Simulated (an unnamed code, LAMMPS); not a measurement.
# Liquid mixture of diglyme and H2O at 300 K (72 atoms): cost and accuracy of settings, part 2 of 2

One fixed geometry of liquid mixture of diglyme and H2O at 300 K (72 atoms) is solved on a ladder of settings. A setting counts as converged where the r.m.s. difference of forces stays under 1 % of the r.m.s. force.

unnamed code; Kohn-Sham DFT, PBE+D3(BJ), PAW (set soft_2), plane waves.

The cell: 18 C, 10 O and 44 H. The network of contacts between molecules at the start is that of the classical potential that made the cell. The density was typed from a rule of thumb and may lie off the real one at this temperature. Only the Γ point is sampled in the main run, in a cell whose shortest periodic width is 9 Å.

So far. Step 11 (K-mesh 2×2×2): Forces differ from the reference by 12 meV/Å r.m.s., 1.4 % of their size, over a tolerance of 1 %; the energy by -0.41 meV/atom and the gap by -0.048 eV. It took 27 s and 9 cycles; the reference's time can't be set against it, since the two runs asked for unlike analyses. This is the tighter run, so the reference isn't converged in this setting (nor is this run shown to be). Step 12 (Changed: total_charge = 1): Forces differ from the reference by 69 meV/Å r.m.s., 8.1 % of their size.

## Step 13: The ladder side by side

Differences are against the plane-wave reference (Kohn-Sham DFT, PBE+D3(BJ), PAW (set soft_2), plane waves), whose r.m.s. force component is 0.855 eV/Å. Energies are set beside the reference only for runs with its functional, potentials and electron count. The program adds a Pulay correction for the finite basis to its stress, so pressure follows the cutoff otherwise than in a code without one. Times are for 4 threads of Arm Neoverse V2, shared host. The reference's time includes grids, which some other runs skip.

```
                                          run  Δ force, r.m.s. (meV/Å)  share of r.m.s. force (%)  Δ energy (meV/atom)  Δ pressure (GPa)  Δ gap (eV)  cycles   time  host memory (GiB)
                                    reference                        -                          -                    -                 -           -       9  4.1 s               0.70
                  own harder PAW set (930 eV)                     9.59                       1.12                    -            0.0189      0.0037      12   14 s                2.0
               functional LDA (no dispersion)                      288                       33.7                    -             -1.71      -0.264      10  3.7 s               0.63
                        support functions low                     6.52                      0.763                -4.24           -0.0367      0.0013      11   50 s                1.6
charge -1 (smearing 0.025 eV, spin polarised)                     50.1                       5.86                    -                 -           -      16   11 s                1.0
                               dispersion off                     4.49                      0.526                    -             0.655           0       9  3.9 s                0.7
                                cutoff 600 eV                     5.78                      0.676                -3.44           -0.0289      7.0e-4       9  6.5 s               0.99
                                cutoff 350 eV                     24.1                       2.82                 23.4             0.138      -0.004       9  2.9 s               0.61
                                 k-mesh 2×2×2                     11.7                       1.37               -0.407            0.0032     -0.0482       9   27 s                2.7
                             total_charge = 1                     69.2                       8.09                    -                 -           -      14  4.8 s               0.71
```

## Step 14: What the reference run shows

With the settings judged, the reference run is read for its physics.

Length of the force by element:

```
element  coordination  atoms  mean length of the force (eV/Å)  spread  least  most
      C           all     18                             2.08   0.671  0.932  3.59
      H           all     44                            0.977   0.573  0.136  2.92
      O           all     10                             1.15   0.399  0.418  1.68
```

Löwdin charges by element (they lack the spilled electrons, 0.033 e an atom on average):

```
element  coordination  atoms  mean charge (e)  spread   least     most
      C           all     18           -0.119  0.0815  -0.236  -0.0444
      H           all     44            0.191  0.0461   0.140    0.388
      O           all     10           -0.386   0.123  -0.753   -0.325
```

States in the cell by windows of 1 eV, zero at the Fermi level; the larger projections on atomic orbitals stand beside the total:

```
from (eV)  to (eV)  total   C p  H s   O p  C s
      -18      -17    0.0   0.0  0.0   0.0  0.0
      -17      -16    1.9   0.2  0.3   0.3  1.0
      -16      -15    7.0   0.6  1.4   1.1  3.6
      -15      -14    3.2   0.3  0.7   0.5  1.6
      -14      -13   10.6   1.2  3.0   1.3  4.2
      -13      -12    4.9   1.0  1.4   0.4  1.5
      -12      -11    8.5   2.2  2.3   1.0  2.2
      -11      -10    0.0   0.0  0.0   0.0  0.0
      -10       -9   11.9   6.2  2.2   3.1  0.2
       -9       -8   20.6  10.1  3.8   6.0  0.2
       -8       -7   18.3   8.8  4.1   4.7  0.3
       -7       -6   15.4   8.6  4.5   1.9  0.2
       -6       -5   14.5   7.3  4.3   2.5  0.1
       -5       -4   17.0   4.4  3.2   8.1  0.1
       -4       -3    5.1   0.7  0.7   3.4  0.0
       -3       -2   17.2   1.5  2.6  12.8  0.1
       -2        2    0.0   0.0  0.0   0.0  0.0
        2        3    4.5   0.8  1.5   0.1  0.6
        3        4   13.8   3.6  3.7   0.6  1.0
        4        5   18.9   4.1  5.3   0.8  1.5
```

Between -24 and -18 eV lie 20 more states.

The levels nearest the highest filled one (over half full), pooled over k-points and spins:

```
level less the highest filled one (eV)  occupation
                                -0.400           2
                                -0.307           2
                                -0.199           2
                                -0.130           2
                               -0.0638           2
                                     0           2
                                  4.59           0
                                  5.09           0
                                  5.37           0
                                  5.46           0
                                  5.67           0
                                  5.91           0
```

Valence density in the ac plane at fractional y = 0.532, with atoms of C and O and H within 0.2 Å of it. It is the smooth field of the valence electrons, not physical close to the nuclei.

Values in e/Å³, 13 rows by 16 columns, each cell a mean:
```
2.8 0.9 0.1 0.0 0.0 0.0 0.2 0.8 0.5 0.3 0.2 0.1 0.2 0.8 1.2 1.9
5.0 1.6 0.1 0.0 0.0 0.0 0.3 1.3 1.7 1.5 1.1 0.2 0.1 0.1 0.4 2.1
1.1 0.3 0.1 0.1 0.0 0.0 0.1 0.8 1.5 1.0 0.4 0.1 0.1 0.3 0.9 1.4
1.3 0.8 0.9 0.6 0.1 0.0 0.1 0.3 0.4 0.2 0.1 0.0 0.1 0.5 1.3 1.6
1.3 1.7 1.3 0.5 0.1 0.0 0.0 0.1 0.1 0.1 0.1 0.1 0.0 0.1 0.2 0.5
1.5 1.9 0.6 0.1 0.0 0.0 0.0 0.0 0.0 0.2 0.6 0.5 0.1 0.0 0.0 0.3
3.9 4.2 0.7 0.1 0.0 0.0 0.0 0.0 0.1 0.2 0.9 0.7 0.1 0.0 0.0 0.5
0.8 0.9 0.2 0.1 0.2 0.1 0.0 0.0 0.0 0.1 0.1 0.1 0.0 0.0 0.0 0.2
0.0 0.0 0.0 0.3 1.3 0.8 0.2 0.1 0.0 0.0 0.0 0.0 0.0 0.0 0.0 0.0
0.0 0.0 0.0 0.3 1.2 1.1 0.6 0.3 0.0 0.0 0.0 0.0 0.0 0.0 0.0 0.0
0.0 0.0 0.1 0.4 0.9 0.6 0.3 0.2 0.0 0.0 0.0 0.0 0.0 0.0 0.2 0.2
0.2 0.0 0.0 0.2 0.3 0.1 0.0 0.0 0.0 0.0 0.0 0.0 0.0 0.2 1.0 1.1
0.3 0.1 0.0 0.0 0.0 0.0 0.0 0.1 0.0 0.0 0.0 0.0 0.2 0.9 1.7 1.1
```
Columns run along a (9.1 Å), rows up along c (9.1 Å). Atoms in or near the plane, at fractional coordinates: C at (0.08, 0.64), C at (0.95, 0.75), O at (0.02, 0.90), C at (0.90, 0.00), H at (0.19, 0.69), H at (0.94, 0.12), C at (0.53, 0.83), H at (0.64, 0.87), H at (0.45, 0.92), H at (0.68, 0.52).

Electrostatic potential energy in the ac plane at fractional y = 0.532, with atoms of C and O and H within 0.2 Å of it. With pseudopotentials it is smooth inside the atoms' cores, unlike the true potential.

Ten even steps from '_' (-47 eV) to '@' (5 eV), each cell a mean:
```
++##@@@@@@@@@@@@@@@@%%##%%@@@@@@@@@@@@@@%%--__..++
__::##@@@@@@@@@@@@@@**::**%%%%%%%%@@@@@@@@##****::
__..##@@@@@@@@@@@@@@%%++--::==++--##@@@@@@@@%%##..
::==%%@@@@@@@@@@@@@@@@**____..++++%%@@@@@@@@%%##==
**%%@@@@@@@@@@@@@@@@@@##..__::##%%@@@@@@@@%%**--::
--%%@@@@@@@@@@@@@@@@@@%%**++##%%@@@@@@@@@@%%==____
==****##++++@@@@@@@@@@@@%%%%@@@@@@@@@@@@@@%%++____
**::..==--==@@@@@@@@@@@@@@@@@@@@@@@@@@@@@@@@%%****
++____::##%%@@@@@@@@@@@@@@@@@@@@@@@@@@@@@@@@@@@@%%
##::::++%%@@@@@@@@@@@@@@@@@@@@@@@@@@@@@@@@@@@@@@@@
**--==%%@@@@@@@@@@@@@@@@@@@@@@@@##**%%@@@@@@@@@@@@
--__..##@@@@@@@@@@@@@@@@@@@@@@%%==::%%@@@@@@@@@@@@
--..--%%@@@@@@@@@@@@@@@@@@@@@@@@%%##@@@@@@@@@@@@@@
%%**##@@@@@@@@@@@@@@@@@@@@@@@@@@@@@@@@@@@@@@@@@@@@
@@@@@@@@@@@@%%##@@@@@@@@@@@@@@@@@@@@@@@@@@@@@@@@@@
@@@@@@@@@@@@++--##@@@@@@@@@@@@@@@@@@@@@@@@@@@@@@@@
@@@@@@@@@@@@##==**%%@@@@@@@@@@@@@@@@@@@@@@@@@@@@@@
@@@@@@@@@@@@##----##%%%%@@@@@@@@@@@@@@@@@@@@@@@@@@
@@@@@@@@@@@@##==++##%%%%@@@@@@@@@@@@@@@@@@@@@@@@@@
@@@@@@@@@@%%**##%%@@@@@@@@@@@@@@@@@@@@@@@@@@@@%%%%
@@@@@@@@@@%%++%%@@@@@@@@@@@@@@@@@@@@@@@@@@@@##--++
@@@@@@@@@@@@%%@@@@@@@@@@@@@@@@@@@@@@@@@@@@%%**::++
@@@@@@@@@@@@@@@@@@@@@@@@@@@@@@@@@@@@@@@@%%++..--##
%%@@@@@@@@@@@@@@@@@@@@@@@@@@@@@@@@@@@@@@##..____++
```
Columns run along a (9.1 Å; values clipped at the 3rd and 97th percentile), rows up along c (9.1 Å). Atoms in or near the plane, at fractional coordinates: C at (0.08, 0.64), C at (0.95, 0.75), O at (0.02, 0.90), C at (0.90, 0.00), H at (0.19, 0.69), H at (0.94, 0.12), C at (0.53, 0.83), H at (0.64, 0.87), H at (0.45, 0.92), H at (0.68, 0.52).

Mean Löwdin charges: C -0.12, H +0.19, O -0.39 e (they miss 1.4 % of the electrons, so they add up to more than the cell's charge). The largest share in the top eV of filled states is O p (75 % of the projected weight), and in the lowest eV of empty states H s (42 % of the projected weight).

## Step 15: Local order

These statistics describe the geometry on which the runs were made.

Density 0.942 g/cm³, 10.30 Å³ an atom.

Pair distribution functions g(r), in bins of 0.2 Å:

```
r (Å)  total   H-H    H-C   H-O   C-C    C-O   O-O
 0.90   0.12  0.00   0.00  0.70  0.00   0.00  0.00
 1.10   4.09  0.00  13.05  0.64  0.00   0.00  0.00
 1.30   0.30  0.00   0.00  0.00  0.00   4.33  0.00
 1.50   0.99  0.00   0.00  0.00  4.66  10.01  0.00
 1.70   0.80  2.14   0.00  0.00  0.00   0.00  0.00
 1.90   0.49  0.90   0.00  0.89  0.00   0.00  0.00
 2.10   1.65  0.54   1.46  5.92  0.00   0.00  0.00
 2.30   0.82  0.86   0.80  0.26  1.76   1.47  0.00
 2.50   1.00  1.22   0.64  0.86  1.22   1.84  0.00
 2.70   0.86  0.88   0.92  1.29  0.00   0.00  1.59
 2.90   0.76  0.90   0.79  0.78  0.41   0.00  1.38
 3.10   0.71  0.76   0.78  0.69  0.19   0.50  1.23
 3.30   0.97  1.09   0.96  1.04  0.34   0.92  0.56
 3.50   0.90  0.95   0.95  0.88  0.99   0.66  0.00
 3.70   0.93  0.95   1.05  0.63  1.46   0.59  0.44
 3.90   0.92  1.00   1.06  0.71  0.83   0.54  0.79
 4.10   1.03  1.19   0.96  0.84  0.76   0.98  1.74
 4.30   1.00  0.97   1.15  0.91  0.79   0.98  0.64
```

Bonds by pair of elements; cutoffs follow the first minimum of g(r), held within bounds set by covalent radii, and pairs that aren't listed don't count as bonded:

```
pair A-B  cutoff (Å)  bonds  mean length (Å)  spread (Å)  shortest (Å)  B about A  A about B
     H-C        1.34     42             1.09       0.028          1.02      0.955       2.33
     H-O        1.21      2                1           0             1      0.045        0.2
     C-C        1.85      6             1.53       0.033          1.49      0.667      0.667
     C-O        1.73     18             1.43       0.038          1.37          1        1.8
```

How many atoms have how many bonded neighbours:

```
element  mean   1   2   4
      C     4   0   0  18
      H     1  44   0   0
      O     2   0  10   0
```

With the cutoffs above, all C atoms have 4, all H atoms have 1 and all O atoms have 2 bonded neighbours.

Local excerpt of 8 atoms (numbers count through the whole input) about O54, one of the 10 O atoms; x, y, z are measured from there.

```
atom      x      y      z  distance (Å)  bonds  Löwdin charge (e)     Fx     Fy  Fz (eV/Å)
 O54   0.00   0.00   0.00          0.00      2              -0.36   0.09   0.71      -1.21
 C53  -1.08   0.11   0.93          1.43      4              -0.08   1.88  -2.14       0.16
 C55  -0.24   0.80  -1.21          1.47      4              -0.24  -0.76  -1.52       1.15
 H66  -1.87  -0.47   0.53          2.00      1               0.20  -1.57  -0.58      -0.44
 H65  -1.36   1.13   1.00          2.03      1               0.18  -0.49   1.41       0.73
 H68   0.68   0.75  -1.77          2.04      1               0.21   0.39  -0.20      -0.57
 H67  -0.43   1.81  -0.95          2.09      1               0.18  -0.04   1.34       0.51
 H69  -1.16   0.50  -1.76          2.17      1               0.17   0.62  -0.33       0.09
```

The column of bonds counts only the pairs H-C within 1.34 Å, H-O within 1.21 Å, C-C within 1.85 Å, C-O within 1.73 Å; other neighbours, such as metal atoms beside each other in a compound, aren't counted, and periodic images can show an atom twice.

## Step 16: Outcome

* free energy per atom: -151.2364 eV/atom
* pressure: 0.8459 GPa
* r.m.s. force component: 0.8546 eV/Å
* gap (highest filled to lowest empty level): 4.588 eV
* wall time of the 10 DFT runs: 2.1 min

What this shows: Tightening the reference moves its forces by 0.68 % with a cutoff of 600 eV and 1.4 % with the k-mesh 2×2×2, so it isn't converged in k-sampling. Of the other numerical variants, support functions low (0.76 %) stays within 1 % of the reference; cutoff 350 eV (2.8 %) lies over 1 %. Among the changes of functional, dispersion, potentials or spin set against this reference, functional LDA (no dispersion) moves the forces most, by 288 meV/Å r.m.s. (34 %). At 72 atoms the run with support functions low takes roughly 12 times the time of plane waves (whose run also made extra analyses, so the like-for-like ratio is larger), in 11 SCF cycles against 9. Differences between support functions and plane waves include what basis error the plane-wave run still has.

In the run with charge -1 (smearing 0.025 eV, spin polarised): the moment of 0.87 μB falls short of a whole electron because smearing spreads the odd electron over both spins. In the reference run: between filled and empty levels lie 4.59 eV (at Γ alone); a semilocal functional tends to put such gaps too low. In a disordered cell it changes from sample to sample and from frame to frame. With the cutoffs above, all C atoms have 4, all H atoms have 1 and all O atoms have 2 bonded neighbours.

**Limits.** In the spin-polarised runs the search for a state of lower energy was switched off. The force components of 0.85 eV/Å r.m.s. hold both thermal displacement and the mismatch between the potential that made the cell and DFT, above all in bond lengths inside molecules. The pressure of a single frame lacks the kinetic term. Charged cells carry a uniform neutralising background, with no correction for images.

[Logs are printed without paths, hosts, clocks, repeated set-up lines and the standing remarks that a program may print on its own settings, such as how far it seeks lower states.]

[Hosts, paths, dates, database ids (printed as entryN), source tags and the programs' standing remarks are cut or masked in the printed files.]
